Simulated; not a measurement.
# Simulated STM of Pd(100)-(3x1) missing row, part 3 of 3

Aim: Tersoff-Hamann images and vacuum spectra of Pd(100)-(3x1) missing row.

Plane-wave DFT, PBE, built-in PAW (the session's first sound run).

So far, work function, upper face (eV): step 2 (relaxation) 4.89; step 3 (images and spectra) 4.88.

### 4. The same run with other settings

Level of this step: plane-wave DFT, PBE, built-in PAW; Tersoff-Hamann images.

A run with a changed input: it repeats the earlier run that gave the images with kpoints.mp_grid.grid from [8, 22, 1] to [2, 6, 1]; its output block differs too.

The input, input.yaml:

```yaml
crystal:
  lattice:
    - [8.2519361364, 0.0, 0.0]
    - [0.0, 2.7506453788, 0.0]
    - [0.0, 0.0, 22.835]
  atoms:
    - { symbol: Pd, position: [0.1666666667, 0.5, 0.3722356032] }
    - { symbol: Pd, position: [0.5000000017, 0.5, 0.3722356032] }
    - { symbol: Pd, position: [0.8333333317, 0.5, 0.3722356032] }
    - { symbol: Pd, position: [1.7e-09, 0.0, 0.4574118677] }
    - { symbol: Pd, position: [0.3333333317, 0.0, 0.4574118677] }
    - { symbol: Pd, position: [0.6666666667, 0.0, 0.4574118677] }
    - { symbol: Pd, position: [0.1666666667, 0.5, 0.5422569969] }
    - { symbol: Pd, position: [0.5059257702, 0.5, 0.5466553418] }
    - { symbol: Pd, position: [0.8274075632, 0.5, 0.5466553418] }
    - { symbol: Pd, position: [0.0039167879, 0.0, 0.6281070403] }
    - { symbol: Pd, position: [0.3294165454, 0.0, 0.6281070403] }
kpoints:
  mp_grid: { grid: [2, 6, 1] }
hamiltonian:
  xc: pbe
scf:
  occupations: { method: fermi_dirac, width: 0.05 }
  convergence: { dr2_threshold: 1.0e-09 }
  n_extra_bands: 23
efield:
  axis: 3
  dipole_correction: true
  ramp_position: 0.97
  ramp_width: 0.06
output:
  band_densities: [{ e_range: [-0.5, 0] }, { e_range: [0, 0.5] }]
  write_potential: true
  write_density: true
  volumetric_format: npy
```

Run with:

```console
$ dft run input.yaml --threads 4 --pin off --max-ram 6144MiB --backend cpu --events-out ev --progress --plain --runs-dir out
```

Numbers of over 12 decimals in the logs are rounded to 6 here.

Output:

```text
[...]
Crystal: 11 atoms, lattice volume = 518.312 Å³
Basis set: ecut = 420 eV, 10171 PW (Γ)
Bands: 122, of which v1, the nominal top of the filled ones, is band 99 counted from 1 (98 counted from 0)
Symmetry: 4 space group operations
[...]
k-points: 8 of 12
[...]
SCF iter   1: F=—  HF=-76696.705535 eV  |F-HF|=—  |Δ(HF+E_count)|=         —  Δρ=9.01e-3  dr2=1.60e0  ethr=1.77e-3  p=0.012 e·Å  D=4.16e-3 V/Å  ΔV_dip=-0.10 eV  dr2_dipole=2.97e-1  V_vac-E_F(+/−)=4.74/4.83 eV  ⟨swp⟩=8.6  Hψ=4314  notcnv=0  defer=44
[...]
SCF iter  15: F=-76696.659731 eV  HF=-76696.659731 eV  |F-HF|=8.73e-10  |Δ(HF+E_count)|=   3.83e-9  Δρ=2.24e-7  dr2=5.43e-10  ethr=1.00e-12  p=0.027 e·Å  D=9.48e-3 V/Å  ΔV_dip=-0.22 eV  dr2_dipole=5.97e-12  V_vac-E_F(+/−)=4.85/5.07 eV  ⟨swp⟩=13.9  Hψ=4040  notcnv=0
SCF 1 converged in 15 iterations: F = -76696.659731 eV  dr2 = 5.43e-10
[...]
SCF converged after 15 iterations
Free energy (F): -76696.659731 eV
[...]
Internal energy: -76696.431956 eV  (E = F + TS)
E sigma→0 (E₀):  -76696.545843 eV
Entropy (-TS):   -0.227776 eV (-20.707 meV/atom)
Fermi energy:    2.779361 eV
Dipole field:    D = 0.009483 V/Å  (p = 0.027164 e·Å, saw-weighted, corrected)
Work function:   Φ+ = 4.8509 eV   Φ− = 5.0674 eV
[...]
--- Band table (eV; the first three rows and the last of 8) ---
  k-point 0: bands = [... 95 lower, 2.4169, 2.5076, 2.6811, 2.7108, 2.7313, 2.7415, 2.7947, 2.8368, ... 19 higher]
  k-point 1: bands = [... 95 lower, 2.3355, 2.4231, 2.5403, 2.6328, 2.6846, 2.7036, 2.8747, 2.9187, ... 19 higher]
  k-point 2: bands = [... 95 lower, 2.5054, 2.5076, 2.6393, 2.7160, 2.7223, 2.8731, 3.6810, 3.7182, ... 19 higher]
  k-point 7: bands = [... 95 lower, 2.9857, 3.1909, 3.2660, 3.4623, 5.6389, 5.7309, 5.7318, 5.8211, ... 19 higher]
--- Band densities, each state counted as filled ---
  window                                       electrons  max residual (eV)  cut levels
  e_range: [-0.5, 0]                           13.000000             3.7e-6           0
  e_range: [0, 0.5]                             6.166667             1.0e-5           0
```

Elapsed: 16 s, on 4 threads of Arm Neoverse V2, shared host; peak memory 1.6 GiB; 59 s of CPU time.

```
                      quantity  this run  earlier run  difference
work function, upper face (eV)     4.851        4.881      -0.030
work function, lower face (eV)     5.067        5.098      -0.031
 dipole along the normal (e·Å)   0.02716      0.02728     -1.1e-4
decay constant at -0.5 V (Å⁻¹)     1.299        1.247       0.052
decay constant at +0.5 V (Å⁻¹)     1.105        1.127      -0.022
```

What moves beyond 0.01 in its unit (for the dipole 0.5 % and 5e-5 e·Å): decay constant at -0.5 V (+0.0518 Å⁻¹), work function, lower face (-0.0307 eV), work function, upper face (-0.0298 eV) and decay constant at +0.5 V (-0.022 Å⁻¹).

The change shows in the results, which are not taken further.

### 5. The same run with other settings: scf.lower_state_search = "light"

Another changed input: it repeats the earlier run that gave the images with scf.lower_state_search to light; its output block differs too.

input.yaml, as its differences from that of step 4:

```diff
@@ -18,3 +18,3 @@
 kpoints:
-  mp_grid: { grid: [2, 6, 1] }
+  mp_grid: { grid: [8, 22, 1] }
 hamiltonian:
@@ -25,2 +25,3 @@
   n_extra_bands: 23
+  lower_state_search: light
 efield:
```

Output:

```text
[...]
Crystal: 11 atoms, lattice volume = 518.312 Å³
Basis set: ecut = 420 eV, 10171 PW (Γ)
Bands: 122, of which v1, the nominal top of the filled ones, is band 99 counted from 1 (98 counted from 0)
Symmetry: 4 space group operations
[...]
k-points: 60 of 176
[...]
SCF iter   1: F=—  HF=-76696.816115 eV  |F-HF|=—  |Δ(HF+E_count)|=         —  Δρ=7.99e-3  dr2=1.48e0  ethr=1.77e-3  p=0.012 e·Å  D=4.16e-3 V/Å  ΔV_dip=-0.10 eV  dr2_dipole=1.41e-1  V_vac-E_F(+/−)=4.72/4.81 eV  ⟨swp⟩=8.2  Hψ=32656  notcnv=0  defer=237
[...]
SCF iter  15: F=-76696.763903 eV  HF=-76696.763903 eV  |F-HF|=1.89e-10  |Δ(HF+E_count)|=   4.93e-9  Δρ=2.98e-7  dr2=8.64e-10  ethr=1.00e-12  p=0.027 e·Å  D=9.52e-3 V/Å  ΔV_dip=-0.22 eV  dr2_dipole=1.77e-11  V_vac-E_F(+/−)=4.88/5.10 eV  ⟨swp⟩=14.6  Hψ=33687  notcnv=0
SCF 1 converged in 15 iterations: F = -76696.763903 eV  dr2 = 8.64e-10
[...]
SCF converged after 15 iterations
Free energy (F): -76696.763903 eV
[...]
Internal energy: -76696.553304 eV  (E = F + TS)
E sigma→0 (E₀):  -76696.658604 eV
Entropy (-TS):   -0.210599 eV (-19.145 meV/atom)
Fermi energy:    2.773975 eV
Dipole field:    D = 0.009523 V/Å  (p = 0.027278 e·Å, saw-weighted, corrected)
Work function:   Φ+ = 4.8807 eV   Φ− = 5.0982 eV
[...]
--- Band table (eV; the first three rows and the last of 60) ---
  k-point 0: bands = [... 95 lower, 2.4138, 2.4666, 2.6565, 2.6968, 2.7087, 2.7096, 2.7720, 2.8229, ... 19 higher]
  k-point 1: bands = [... 95 lower, 2.4227, 2.4651, 2.6058, 2.6722, 2.6839, 2.6879, 2.7674, 2.8292, ... 19 higher]
  k-point 2: bands = [... 95 lower, 2.3569, 2.4887, 2.5058, 2.6233, 2.6652, 2.6822, 2.7612, 2.7705, ... 19 higher]
  k-point 59: bands = [... 95 lower, 2.9746, 3.1260, 3.2122, 3.4252, 5.6029, 5.6827, 5.6848, 5.7707, ... 19 higher]
--- Band densities, each state counted as filled ---
  window                                       electrons  max residual (eV)  cut levels
  e_range: [-0.5, 0]                           13.647727             5.0e-6           0
  e_range: [0, 0.5]                             5.977273             2.6e-5           0
```

Elapsed: 2.3 min, on 4 threads; peak memory 4 GiB; 9.3 min of CPU time.

| quantity | this run | earlier run | difference |
| --- | --- | --- | --- |
| work function, upper face (eV) | 4.881 | 4.881 | 1.8e-13 |
| work function, lower face (eV) | 5.098 | 5.098 | -7.9e-13 |
| dipole along the normal (e·Å) | 0.02728 | 0.02728 | -1.2e-13 |
| decay constant at -0.5 V (Å⁻¹) | 1.247 | 1.247 | 9.0e-9 |
| decay constant at +0.5 V (Å⁻¹) | 1.127 | 1.127 | 5.7e-8 |

Nothing in the table moves by 0.01 in its unit (for the dipole 0.5 % and 5e-5 e·Å).

### 6. Results

```
work function                                                       : 4.88 eV
filled states, sample bias -0.1 V, setpoint the mean density at 4 Å : corrugation 0.87 Å, highest 1.4 Å off the nearest upper atom (Pd)
filled states, sample bias -0.5 V, setpoint the mean density at 4 Å : corrugation 0.79 Å, highest over Pd
filled states, sample bias -1 V, setpoint the mean density at 4 Å   : corrugation 0.85 Å, highest 0.8 Å off the nearest upper atom (Pd)
empty states, sample bias +0.1 V, setpoint the mean density at 4 Å  : corrugation 0.61 Å, highest over Pd
empty states, sample bias +0.5 V, setpoint the mean density at 4 Å  : corrugation 0.80 Å, highest 1.4 Å off the nearest upper atom (Pd)
empty states, sample bias +1 V, setpoint the mean density at 4 Å    : corrugation 0.67 Å, highest 1.4 Å off the nearest upper atom (Pd)
```

In words: The bright spots lie over a site between the upper atoms or, by bias and height, over Pd or, by bias and height, over a point to the side of Pd in the filled states and over Pd or, by bias and height, over a site between the upper atoms in the empty states, with corrugations from 0.61 to 0.87 Å. Between 3 and 5 Å the density falls as exp(−2κz) with κ from 1.11 to 1.27 Å⁻¹, so the current drops by a factor of 9.2 to 13 per ångström. Windows of 0.1 eV or less hold few states of the mesh, so their images are sensitive to sampling. The Tersoff-Hamann model takes an s-wave tip and leaves out forces between tip and sample. Images nearer than 3 Å are at the edge of what it can describe. The in-plane cell was held at the value typed in, not relaxed. Spin-orbit coupling is left out, which matters for the bands of elements this heavy.

[Logs are printed without paths, hosts, clocks, repeated set-up lines and the standing remarks that a program may print on its own settings, such as how far it seeks lower states.]

[Hosts, paths, dates, database ids (printed as entryN), source tags and the programs' standing remarks are cut or masked in the printed files.]
